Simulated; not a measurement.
Records of electronic-structure calculations.

### Ca3V: relaxing a made-up structure

It takes space group P6_3/mmc (No. 194, hexagonal). The conventional cell has a = 7.295 Å, b = 7.295 Å, c = 5.753 Å, α = 90.00°, β = 90.00°, γ = 120.00°. Nearest to V lie 12 Ca at 3.51 to 3.65 Å. Nearest to Ca lie 8 Ca at 3.48 to 3.81 Å and 4 V at 3.51 to 3.65 Å. Farther neighbours are not listed.

```
method               : DFT, PBE, plane-wave PAW, files of the set soft_1, scalar-relativistic, ferromagnetic start, cell and ions relaxed at zero pressure; PAW set soft_1
program              : unnamed code
settings             : cutoff 420 eV, 5×5×5 k-mesh, Fermi-Dirac occupations, smearing width 0.05 eV, collinear spin, PAW set soft 1, starting moments 2 2 0 0 0 0 0 0 μB
cost                 : 1 run, 47 s in all on 4 threads of Arm Neoverse V1, shared host (the runs of this entry)
notes                : In doubt: warnings of the run leave room for a lower electronic state, so energies may not be the lowest and differences between runs may mislead. The run is spin-polarised, with a total moment of 7.78 μB a cell (absolute 8.54). The program’s warnings: other magnetic order. The program estimates, without running it, that another magnetic order lies lower than the one relaxed here.
space group, relaxed : P6_3/mmc
conventional cell    : a = 7.295, b = 7.295, c = 5.753 Å; α = 90.0°, β = 90.0°, γ = 120.0°
volume per atom      : 33.14 Å³ (guess 29.25)
total moment         : 7.78 μB in the cell of 8 atoms
```

Ca3V relaxes to P6_3/mmc with a = 7.295, b = 7.295 and c = 5.753 Å. The guessed volume was 12 % too small.

[Logs are printed without paths, hosts, clocks, repeated set-up lines and the standing remarks that a program may print on its own settings, such as how far it seeks lower states.]

[Hosts, paths, dates, database ids (printed as entryN), source tags and the programs' standing remarks are cut or masked in the printed files.]
